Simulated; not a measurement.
**TiRe in the B2 ordering: electron–phonon coupling and resistivity**

The plan: relax TiRe in the B2 ordering, check its phonons, and, if the lattice is stable, compute its Eliashberg function and ρ(T).

Main program and level: unnamed code; DFT PBEsol, scalar-relativistic, plane waves, PAW, in the first sound run; inputs show where later runs differ.

The structure was built from a prototype and need not be the compound's stable phase.

### 1. The structure

Symmetry: Pm-3m, No. 221, cubic system. Conventional cell: a = 3.187 Å, b = 3.187 Å, c = 3.187 Å, α = 90.00°, β = 90.00°, γ = 90.00°. Re has 8 Ti at 2.76 Å nearest. Nearest to Ti lie 8 Re at 2.76 Å. Farther neighbours are not listed.

Coordinates:

```cif
data_structure
_symmetry_space_group_name_H-M 'Pm-3m'
_symmetry_Int_Tables_number 221
_cell_length_a 3.1865
_cell_length_b 3.1865
_cell_length_c 3.1865
_cell_angle_alpha 90.000
_cell_angle_beta 90.000
_cell_angle_gamma 90.000
_cell_volume 32.36
loop_
_atom_site_label
_atom_site_type_symbol
_atom_site_symmetry_multiplicity
_atom_site_Wyckoff_symbol
_atom_site_fract_x
_atom_site_fract_y
_atom_site_fract_z
_atom_site_occupancy
Re1 Re 1 a 0.00000 0.00000 0.00000 1
Ti1 Ti 1 b 0.50000 0.50000 0.50000 1
```

### 2. Rough relaxation

Large forces or a large pressure at the start call for a first relaxation with loose thresholds.

input.yaml reads:

```yaml
crystal:
  lattice:
    - [3.18652, 0.0, 0.0]
    - [0.0, 3.18652, 0.0]
    - [0.0, 0.0, 3.18652]
  atoms:
    - { symbol: Re, position: [0.0, 0.0, 0.0] }
    - { symbol: Ti, position: [0.5, 0.5, 0.5] }
kpoints:
  mp_grid: { grid: [6, 6, 6] }
hamiltonian:
  xc: pbesol
scf:
  occupations: { method: gaussian, width: 0.1 }
output:
  forces: true
  stress: true
  eigenvalues: true
relax:
  adjacent_minimum: "off"
  f_tol: 0.05
  max_steps: 80
  cell: { stress_tol: 0.5 }
```

On the command line:

```bash
$ dft run input.yaml --threads 4 --pin off --max-ram 8192MiB --backend cpu --events-out ev --progress --plain --runs-dir out
```

Numbers of over 12 decimals in the logs are rounded to 6 here.

Output:

```text
The last accepted step is kept in <dir> (removed where the run ends without a failure and the disk answers)
Engine: dft, x86_64-unknown-linux-gnu
Pseudopotentials: kind: paw
Pseudopotential: Re, paw, valence charge 15, recommended cutoff 420 eV (normal), Re.paw
Pseudopotential: Ti, paw, valence charge 12, recommended cutoff 420 eV (normal), Ti.paw
Functional definition: PBEsol
  exchange = pbesol_x
  correlation = pbesol_c
Crystal: 2 atoms, lattice volume = 32.356 Å³
Basis set: ecut = 420 eV, 619 PW (Γ), exchange–correlation on 48×48×48 points (8 copies of the dense FFT grid, shifted against one another)
Bands: 18, of which v1, the nominal top of the filled ones, is band 14 counted from 1 (13 counted from 0)
Symmetry: 48 space group operations
Space group: Pm-3m (ITA 221), of the structure as read, at distance tolerance 3.2e-5 Å
k-points: 20 of 216
Non-local potential: Re, projectors of the file, l = 0: 3, l = 1: 2, l = 2: 2, l = 3: 1
Non-local potential: Ti, projectors of the file, l = 0: 3, l = 1: 2, l = 2: 3, l = 3: 1
PAW form: soft (Blöchl's): semilocal exchange-correlation on the pseudo side does not see the compensation charge
PAW frozen core: Re, regenerated for the run's functional, and the local potential with it (the file was generated under x = pbe(κ = 0.804, μ = 0.219515), c = pbe(β = 0.066725))
PAW frozen core: Ti, regenerated for the run's functional, and the local potential with it (the file was generated under x = pbe(κ = 0.804, μ = 0.219515), c = pbe(β = 0.066725))
PAW one-centre angular grid: Re, 590 points (default); XC on 64 Gauss nodes
PAW one-centre angular grid: Ti, 590 points (default); XC on 64 Gauss nodes
Initial density: superposition of atomic densities (neutral atoms: chi_scale 0, normalization atom), corrected by the library's trained network
Initial wavefunctions: pseudopotential atomic-orbital guess
Functional: x = pbesol(κ = 0.804, μ = 0.123457), c = pbesol(β = 0.046)
SCF iter   1: F=—  HF=-13211.769989 eV  |F-HF|=—  |Δ(HF+E_count)|=         —  Δρ=9.62e-3  dr2=3.80e-2  ethr=1.77e-3  ⟨swp⟩=4.2  Hψ=1447  notcnv=0
preconditioner: auto → none  [metal: Δε(μ)=0.049 eV  Ē_g=4.525 eV  σ=0.100 eV  W_gap=0.27  n_scr=6 (ndim 8)  ℏωp=21.7 eV  f_vac=0.000  D(μ)=1.39/eV (n_scr^D=18)  sad-step TF]
SCF iter   2: F=—  HF=-13211.768481 eV  |F-HF|=—  |Δ(HF+E_count)|=   1.51e-3  Δρ=6.49e-3  dr2=2.02e-2  ethr=1.41e-4  ⟨swp⟩=1.0  Hψ=520  notcnv=0
SCF iter   3: F=—  HF=-13211.766518 eV  |F-HF|=—  |Δ(HF+E_count)|=   1.96e-3  Δρ=8.98e-4  dr2=1.91e-4  ethr=7.50e-5  ⟨swp⟩=1.8  Hψ=379  notcnv=0
SCF iter   4: F=—  HF=-13211.766463 eV  |F-HF|=—  |Δ(HF+E_count)|=   5.54e-5  Δρ=2.73e-4  dr2=1.77e-5  ethr=7.07e-7  ⟨swp⟩=2.0  Hψ=588  notcnv=0
SCF iter   5: F=—  HF=-13211.766445 eV  |F-HF|=—  |Δ(HF+E_count)|=   1.74e-5  Δρ=8.39e-5  dr2=1.54e-6  ethr=6.56e-8  ⟨swp⟩=2.2  Hψ=478  notcnv=0
SCF iter   6: F=-13211.766445 eV  HF=-13211.766445 eV  |F-HF|=4.04e-8  |Δ(HF+E_count)|=   4.73e-7  Δρ=1.34e-5  dr2=4.81e-8  ethr=3.70e-10  ⟨swp⟩=3.3  Hψ=1406  notcnv=0
SCF 1 converged in 6 iterations: F = -13211.766445 eV  dr2 = 4.81e-8
  greatest PAW one-centre occupation: 0.999 electrons in one spin orbital (limit 2), on the Re atom at site 0 (counted from 0), in its partial waves of l = 0
relax step   1: F+E_penalty+E_count = -13211.76644464 eV  Δ(F+E_penalty+E_count) = +0.000e0 eV  max|allowed force component| = 2.288e-29 eV/Å  Δτ_max = 0.0000 Å  P = -20.114 GPa  Ω = 32.356 Å³  (6 SCF iters, dr2 threshold 1.00e-7 eV, accepted)
Crystal: 2 atoms, lattice volume = 27.851 Å³
Basis set: ecut = 420 eV, 515 PW (Γ), exchange–correlation on 48×48×48 points (8 copies of the dense FFT grid, shifted against one another)
Initial density: handed on by an earlier stage of this run
Initial wavefunctions: those handed on with the density
iter 1 solved again at ethr=2.32e-4 eV; its pass at ethr=3.10e-3 eV (dr2=6.28e-2 eV) is discarded
SCF iter   1: F=—  HF=-13211.928681 eV  |F-HF|=—  |Δ(HF+E_count)|=         —  Δρ=1.22e-2  dr2=6.30e-2  ethr=2.32e-4  ⟨swp⟩=1.0  Hψ=2038  notcnv=0
preconditioner: auto → none  [insulator: Δε(μ)=0.189 eV  Ē_g=5.266 eV  σ=0.100 eV  W_gap=0.77  n_scr=6 (ndim 8)  ℏωp=23.3 eV  f_vac=0.000  D(μ)=0.49/eV (n_scr^D=0)  ε∞_Penn≈20.6]
SCF iter   2: F=—  HF=-13211.923494 eV  |F-HF|=—  |Δ(HF+E_count)|=   5.19e-3  Δρ=5.08e-3  dr2=9.01e-3  ethr=2.32e-4  ⟨swp⟩=2.0  Hψ=453  notcnv=0
SCF iter   3: F=—  HF=-13211.923606 eV  |F-HF|=—  |Δ(HF+E_count)|=   1.13e-4  Δρ=8.09e-4  dr2=2.38e-4  ethr=3.34e-5  ⟨swp⟩=2.0  Hψ=495  notcnv=0
SCF iter   4: F=—  HF=-13211.923629 eV  |F-HF|=—  |Δ(HF+E_count)|=   2.22e-5  Δρ=1.45e-4  dr2=3.13e-6  ethr=8.80e-7  ⟨swp⟩=2.0  Hψ=446  notcnv=0
SCF iter   5: F=—  HF=-13211.923633 eV  |F-HF|=—  |Δ(HF+E_count)|=   4.68e-6  Δρ=1.75e-5  dr2=3.31e-8  ethr=1.16e-8  ⟨swp⟩=2.0  Hψ=566  notcnv=0
SCF iter   6: F=-13211.923633 eV  HF=-13211.923633 eV  |F-HF|=4.22e-10  |Δ(HF+E_count)|=   4.08e-9  Δρ=1.77e-6  dr2=5.94e-10  ethr=1.23e-10  ⟨swp⟩=1.5  Hψ=1097  notcnv=0
SCF 2 converged in 6 iterations: F = -13211.923633 eV  dr2 = 5.94e-10
relax step   2: F+E_penalty+E_count = -13211.92363329 eV  Δ(F+E_penalty+E_count) = -1.572e-1 eV  max|allowed force component| = 1.709e-30 eV/Å  Δτ_max = 0.0000 Å  P = +13.713 GPa  Ω = 27.851 Å³  energy of the carried Pulay correction = +2.055e-3 eV  (6 SCF iters, dr2 threshold 2.00e-7 eV, accepted)
Crystal: 2 atoms, lattice volume = 29.516 Å³
Basis set: ecut = 420 eV, 587 PW (Γ), exchange–correlation on 48×48×48 points (8 copies of the dense FFT grid, shifted against one another)
iter 1 solved again at ethr=5.12e-5 eV; its pass at ethr=3.10e-3 eV (dr2=1.38e-2 eV) is discarded
SCF iter   1: F=—  HF=-13211.979941 eV  |F-HF|=—  |Δ(HF+E_count)|=         —  Δρ=5.50e-3  dr2=1.39e-2  ethr=5.12e-5  ⟨swp⟩=1.0  Hψ=1995  notcnv=0
preconditioner: auto → none  [insulator: Δε(μ)=0.121 eV  Ē_g=4.982 eV  σ=0.100 eV  W_gap=0.59  n_scr=6 (ndim 8)  ℏωp=22.7 eV  f_vac=0.000  D(μ)=0.56/eV (n_scr^D=0)  ε∞_Penn≈21.7]
SCF iter   2: F=—  HF=-13211.978848 eV  |F-HF|=—  |Δ(HF+E_count)|=   1.09e-3  Δρ=2.19e-3  dr2=1.82e-3  ethr=5.12e-5  ⟨swp⟩=1.6  Hψ=374  notcnv=0
SCF iter   3: F=—  HF=-13211.978856 eV  |F-HF|=—  |Δ(HF+E_count)|=   7.73e-6  Δρ=3.06e-4  dr2=3.27e-5  ethr=6.74e-6  ⟨swp⟩=1.9  Hψ=389  notcnv=0
SCF iter   4: F=—  HF=-13211.978870 eV  |F-HF|=—  |Δ(HF+E_count)|=   1.42e-5  Δρ=6.57e-5  dr2=5.64e-7  ethr=1.21e-7  ⟨swp⟩=2.0  Hψ=450  notcnv=0
iter 5 did not close the SCF: its close was put off for the readings that it lacked (scf_convergence_deferred on its scf_iter line)
SCF iter   5: F=-13211.978870 eV  HF=-13211.978870 eV  |F-HF|=3.77e-9  |Δ(HF+E_count)|=   3.58e-7  Δρ=5.29e-6  dr2=5.50e-9  ethr=2.09e-9  ⟨swp⟩=2.5  Hψ=559  notcnv=0
SCF iter   6: F=-13211.978870 eV  HF=-13211.978870 eV  |F-HF|=4.22e-10  |Δ(HF+E_count)|=  4.91e-10  Δρ=1.15e-6  dr2=4.67e-10  ethr=2.04e-11  ⟨swp⟩=1.2  Hψ=1069  notcnv=0
SCF 3 converged in 6 iterations: F = -13211.978870 eV  dr2 = 4.67e-10
relax step   3: F+E_penalty+E_count = -13211.97887047 eV  Δ(F+E_penalty+E_count) = -5.524e-2 eV  max|allowed force component| = 2.367e-30 eV/Å  Δτ_max = 0.0000 Å  P = -2.136 GPa  Ω = 29.516 Å³  energy of the carried Pulay correction = +1.260e-3 eV  (6 SCF iters, dr2 threshold 2.00e-7 eV, accepted)
[...]
relax step   4: F+E_penalty+E_count = -13211.98069057 eV  Δ(F+E_penalty+E_count) = -1.820e-3 eV  max|allowed force component| = 2.564e-30 eV/Å  Δτ_max = 0.0000 Å  P = -0.172 GPa  Ω = 29.280 Å³  energy of the carried Pulay correction = +1.370e-3 eV  (6 SCF iters, dr2 threshold 2.00e-7 eV, accepted)
Initial wavefunctions: pseudopotential atomic-orbital guess (no wavefunctions were taken with the density)
iter 1 solved again at ethr=7.84e-9 eV; its pass at ethr=3.10e-3 eV (dr2=2.12e-6 eV) is discarded
SCF iter   1: F=—  HF=-13211.979318 eV  |F-HF|=—  |Δ(HF+E_count)|=         —  Δρ=2.77e-4  dr2=2.96e-6  ethr=7.84e-9  ⟨swp⟩=3.1  Hψ=2566  notcnv=0
preconditioner: auto → none  [insulator: Δε(μ)=0.135 eV  Ē_g=5.014 eV  σ=0.100 eV  W_gap=0.64  n_scr=6 (ndim 8)  ℏωp=22.8 eV  f_vac=0.000  D(μ)=0.57/eV (n_scr^D=0)  ε∞_Penn≈21.6]
SCF iter   2: F=—  HF=-13211.979325 eV  |F-HF|=—  |Δ(HF+E_count)|=   7.12e-6  Δρ=1.30e-4  dr2=5.81e-7  ethr=7.84e-9  ⟨swp⟩=3.0  Hψ=538  notcnv=0
SCF iter   3: F=—  HF=-13211.979325 eV  |F-HF|=—  |Δ(HF+E_count)|=   1.13e-7  Δρ=1.23e-5  dr2=1.95e-8  ethr=2.15e-9  ⟨swp⟩=2.3  Hψ=598  notcnv=0
iter 4 did not close the SCF: its close was put off for the readings that it lacked (scf_convergence_deferred on its scf_iter line)
SCF iter   4: F=-13211.979325 eV  HF=-13211.979325 eV  |F-HF|=5.13e-10  |Δ(HF+E_count)|=   1.14e-9  Δρ=3.88e-6  dr2=1.60e-9  ethr=7.22e-11  ⟨swp⟩=3.0  Hψ=630  notcnv=0
iter 5 did not close the SCF: its close was put off for the readings that it lacked (scf_convergence_deferred on its scf_iter line)
SCF iter   5: F=-13211.979325 eV  HF=-13211.979325 eV  |F-HF|=1.82e-12  |Δ(HF+E_count)|=  2.96e-10  Δρ=4.95e-7  dr2=2.35e-11  ethr=5.92e-12  ⟨swp⟩=2.5  Hψ=522  notcnv=0
SCF iter   6: F=-13211.979325 eV  HF=-13211.979325 eV  |F-HF|=5.46e-12  |Δ(HF+E_count)|=  9.09e-12  Δρ=5.13e-8  dr2=2.35e-13  ethr=1.00e-12  ⟨swp⟩=2.0  Hψ=979  notcnv=0
SCF 5 converged in 6 iterations: F = -13211.979325 eV  dr2 = 2.35e-13
relax step   5: F+E_penalty+E_count = -13211.97932516 eV  Δ(F+E_penalty+E_count) = +1.365e-3 eV  max|allowed force component| = 1.012e-29 eV/Å  Δτ_max = 0.0000 Å  P = -0.165 GPa  Ω = 29.280 Å³  stress off target by 1.65e-1 GPa  SCF on the basis re-selected at this cell (its energy is not comparable with the rows above)  (6 SCF iters)
basis re-selected at this cell: Δ(F+E_penalty+E_count) = +1.365e-3 eV, ΔP = +0.007 GPa vs the last step (what re-selecting the basis moved, of the pressure what is left beyond the Pulay correction that the steps carried, after the strain that the cell walked since its last selection, with what the two solves' SCF thresholds leave and, on support functions, any second-order correction that the steps lacked; it is no m [...]
SCF converged after 6 iterations
Free energy (F): -13211.979325 eV
Harris-Foulkes:  -13211.979325 eV  (|F-HF|=5.46e-12)
Internal energy: -13211.976472 eV  (E = F + TS)
E sigma→0 (E₀):  -13211.977899 eV
Entropy (-TS):   -0.002853 eV (-1.426 meV/atom)
Fermi energy:    19.556006 eV
--- Per-component energies (eV) ---
  E_band       = -207.006196
  E_kinetic    = 816.795203
  E_local      = -1493.190313  (includes V_loc(G=0)·N_el)
  E_nonlocal   = 60.946780
  E_hartree    = 576.188758
  E_xc         = -499.167564
  E_vxc        = -427.297096  (∫ρ·V_xc dr)
  E_paw        = -9553.894378  (= ΣΔE_a)
  E_vpaw       = -316.638322  (= ΣTr[D̂ρ^β])
  E_aug_tail   = 0.000037  (compensation charges beyond the density's cutoff)
  E_ewald      = -3120.027642
  E_core_change = 0.372646  (= ΣΔE_core)
  E_smearing   = -0.002853  (= −TS)
  E_closure    = 0.000000  (closes the sum)
  Σ components = -13211.979325   (vs F -13211.979325, Δ=0.00e0)
--- Forces (eV/Å), atoms counted from 1 ---
  atom   1  Re     0.00000000    -0.00000000     0.00000000
  atom   2  Ti    -0.00000000     0.00000000    -0.00000000
  max |Σ_I F_I| component: 1.97e-29 eV/Å
--- Stress (GPa, compression-positive) ---
       -0.165223      -0.000000      -0.000000
       -0.000000      -0.165223      -0.000000
       -0.000000      -0.000000      -0.165223
  P = ⅓ Tr σ = -0.1652 GPa (-1.652 kbar)
--- Band table (eV; the first three rows and the last of 20) ---
  k-point 0: bands = [... 10 lower, 15.1170, 19.4696, 19.4696, 19.4696, 22.5033, 22.5033, 24.4900, 24.4900]
  k-point 1: bands = [... 10 lower, 15.5810, 19.3748, 19.3748, 19.7208, 21.8351, 22.7379, 23.2477, 23.2477]
  k-point 2: bands = [... 10 lower, 16.5331, 19.2595, 19.2595, 20.3369, 20.4151, 21.6498, 21.6498, 23.0895]
  k-point 19: bands = [... 10 lower, 16.9078, 18.8103, 18.8103, 18.8103, 22.7516, 22.7516, 23.4099, 23.4099]
--- Relaxed structure (4 steps of the walk, 4 accepted, 1 SCFs on fresh bases) ---
  F+E_penalty+E_count = -13211.97932516 eV   max|allowed force component| = 1.012e-29 eV/Å   (the final SCF, on the basis selected at the relaxed cell)
  cell:  # Å, volume = 29.2804 Å³
    - [3.082188, 0, 0]
    - [0, 3.082188, 0]
    - [0, 0, 3.082188]
  atoms:
    - { symbol: Re, position: [0, 0, 0] }
    - { symbol: Ti, position: [0.5, 0.5, 0.5] }
```

Elapsed: 1.6 s, on 4 threads of Intel Xeon Platinum 8488C (Sapphire Rapids), shared host; peak memory 0.37 GiB; 4.4 s of CPU time.

Step by step:

```csv
step,energy less that of the first step (eV),largest force component (eV/Å),pressure (GPa),volume (Å³)
1,0.0000,0.0000,-20.11,32.36
2,-0.1572,0.0000,13.71,27.85
3,-0.2124,0.0000,-2.14,29.52
4,-0.2142,0.0000,-0.17,29.28
5*,-0.2129,0.0000,-0.17,29.28
```

Relaxation steps marked * repeat the geometry before them on a plane-wave basis chosen anew for their cell, so energy and pressure can jump there.

Forces are held to the 48 operations that the run works with; a distortion that breaks them can't arise in this run.

```csv
"conventional cell, symmetrised",before,after,change
a (Å),3.187,3.082,-3.3 %
b (Å),3.187,3.082,-3.3 %
c (Å),3.187,3.082,-3.3 %
volume (Å³/atom),16.18,14.64,-9.5 %
```

Final coordinates:

```
Re Ti
1.0
     3.08219    0.00000    0.00000
     0.00000    3.08219    0.00000
     0.00000    0.00000    3.08219
Re Ti
1 1
Direct
  0.00000 0.00000 0.00000
  0.50000 0.50000 0.50000
```

Numbers from this step:

```yaml
pressure: -0.1652 GPa
volume_per_atom: 14.64 Å³
metallic_on_mesh: yes
gap_on_the_k_mesh: 0 eV
```

The largest force is now zero by symmetry and the largest stress component 0.17 GPa.

### 3. Relaxing cell and atoms

Lattice constant and positions set the bands and the force constants, so the cell is relaxed first.

input.yaml reads:

```yaml
crystal:
  lattice:
    - [3.0821884679, 0.0, 0.0]
    - [0.0, 3.0821884679, 0.0]
    - [0.0, 0.0, 3.0821884679]
  atoms:
    - { symbol: Re, position: [0.0, 0.0, 0.0] }
    - { symbol: Ti, position: [0.5, 0.5, 0.5] }
kpoints:
  mp_grid: { grid: [10, 10, 10] }
hamiltonian:
  xc: pbesol
scf:
  occupations: { method: gaussian, width: 0.1 }
output:
  forces: true
  stress: true
  eigenvalues: true
  write_density: true
  write_potential: true
  elf: true
  volumetric_format: npy
relax:
  adjacent_minimum: "off"
  f_tol: 0.005
  max_steps: 80
  cell: { stress_tol: 0.05 }
```

Output:

```text
[the first part of the log is left out]
  E_xc         = -499.144466
  E_vxc        = -427.259715  (∫ρ·V_xc dr)
  E_paw        = -9553.868502  (= ΣΔE_a)
  E_vpaw       = -316.611024  (= ΣTr[D̂ρ^β])
  E_aug_tail   = 0.000037  (compensation charges beyond the density's cutoff)
  E_ewald      = -3118.719904
  E_core_change = 0.372646  (= ΣΔE_core)
  E_smearing   = -0.005301  (= −TS)
  E_closure    = 0.000000  (closes the sum)
  Σ components = -13211.937730   (vs F -13211.937730, Δ=0.00e0)
[...]
--- Stress (GPa, compression-positive) ---
       -0.000981       0.000000       0.000000
        0.000000      -0.000981       0.000000
        0.000000       0.000000      -0.000981
  P = ⅓ Tr σ = -0.0010 GPa (-0.010 kbar)
--- Band table (eV; the first three rows and the last of 56) ---
[...]
--- Relaxed structure (3 steps of the walk, 2 accepted, 1 SCFs on fresh bases) ---
[...]
cell:  # Å, volume = 29.3173 Å³
    - [3.083481, 0, 0.0]
    - [0, 3.083481, 0]
    - [0.0, 0, 3.083481]
  atoms:
    - { symbol: Re, position: [0, 0, 0] }
    - { symbol: Ti, position: [0.5, 0.5, 0.5] }
```

The job ended after 2.2 s (4 threads; peak memory 0.41 GiB).

Little changed from the start: no atom moved by 0.005 Å and no cell edge by 0.1 %.

Numbers from this step:

| Quantity | Value |
| --- | --- |
| pressure | -9.81e-4 GPa |
| volume per atom | 14.66 Å³ |

ELF in the ac plane at fractional y = 0.000, with atoms of Re within 0.2 Å of it. It is the smooth field of the valence electrons, not physical close to the nuclei.

Ten even steps from '0' (0.21) to '9' (0.74):
```
4698400343004896
8998301353103899
8885212454212588
4432123454321234
0001234444432100
0012343323343210
2334443111344433
4455542101245554
2334443111344433
0012343323343210
0001234444432100
4432123454321234
8885212454212588
8998301353103899
4698400343004896
0488400242004884
```
Columns run along a (3.1 Å), rows up along c (3.1 Å). Atoms in or near the plane, at fractional coordinates: Re at (0.00, 0.00).

Electrostatic potential energy in the ac plane at fractional y = 0.000, with atoms of Re within 0.2 Å of it. With pseudopotentials it is smooth inside the atoms' cores, unlike the true potential.

Values in eV, 16 rows by 16 columns:
```
-57 -57 -48 -36 -16   5  15  19  21  19  15   5 -16 -36 -48 -57
-51 -48 -41 -28  -8   9  16  20  21  20  16   9  -8 -28 -41 -48
-39 -36 -28 -13   4  13  18  20  21  20  18  13   4 -13 -28 -36
-19 -16  -8   4  12  17  19  21  21  21  19  17  12   4  -8 -16
  3   5   9  13  17  19  20  21  21  21  20  19  17  13   9   5
 15  15  16  18  19  20  21  21  21  21  21  20  19  18  16  15
 19  19  20  20  21  21  21  21  21  21  21  21  21  20  20  19
 20  21  21  21  21  21  21  21  21  21  21  21  21  21  21  21
 19  19  20  20  21  21  21  21  21  21  21  21  21  20  20  19
 15  15  16  18  19  20  21  21  21  21  21  20  19  18  16  15
  3   5   9  13  17  19  20  21  21  21  20  19  17  13   9   5
-19 -16  -8   4  12  17  19  21  21  21  19  17  12   4  -8 -16
-39 -36 -28 -13   4  13  18  20  21  20  18  13   4 -13 -28 -36
-51 -48 -41 -28  -8   9  16  20  21  20  16   9  -8 -28 -41 -48
-57 -57 -48 -36 -16   5  15  19  21  19  15   5 -16 -36 -48 -57
-57 -57 -51 -39 -19   3  15  19  20  19  15   3 -19 -39 -51 -57
```
Columns run along a (3.1 Å; values clipped at the 3rd and 97th percentile), rows up along c (3.1 Å). Atoms in or near the plane, at fractional coordinates: Re at (0.00, 0.00).

Valence density in the ac plane at fractional y = 0.000, with atoms of Re within 0.2 Å of it. It is the smooth field of the valence electrons, not physical close to the nuclei.

Ten even steps from '_' (0.2 e/Å³) to '@' (6.9 e/Å³):
```
@@@@%%++::______________::++%%@@
@@%%**--..______________..--**%%
++++--::__________________::--++
::::..______________________..::
________________________________
________________________________
________________________________
________________________________
________________________________
________________________________
________________________________
::::..______________________..::
++++--::__________________::--++
@@%%**--..______________..--**%%
@@@@%%++::______________::++%%@@
@@@@@@++::______________::++@@@@
```
Columns run along a (3.1 Å), rows up along c (3.1 Å). Atoms in or near the plane, at fractional coordinates: Re at (0.00, 0.00).

The largest force is now zero by symmetry and the largest stress component 9.8e-4 GPa, small enough for phonons.

(Continued in part 2 of 4.)

[Logs are printed without paths, hosts, clocks, repeated set-up lines and the standing remarks that a program may print on its own settings, such as how far it seeks lower states.]

[Hosts, paths, dates, database ids (printed as entryN), source tags and the programs' standing remarks are cut or masked in the printed files.]
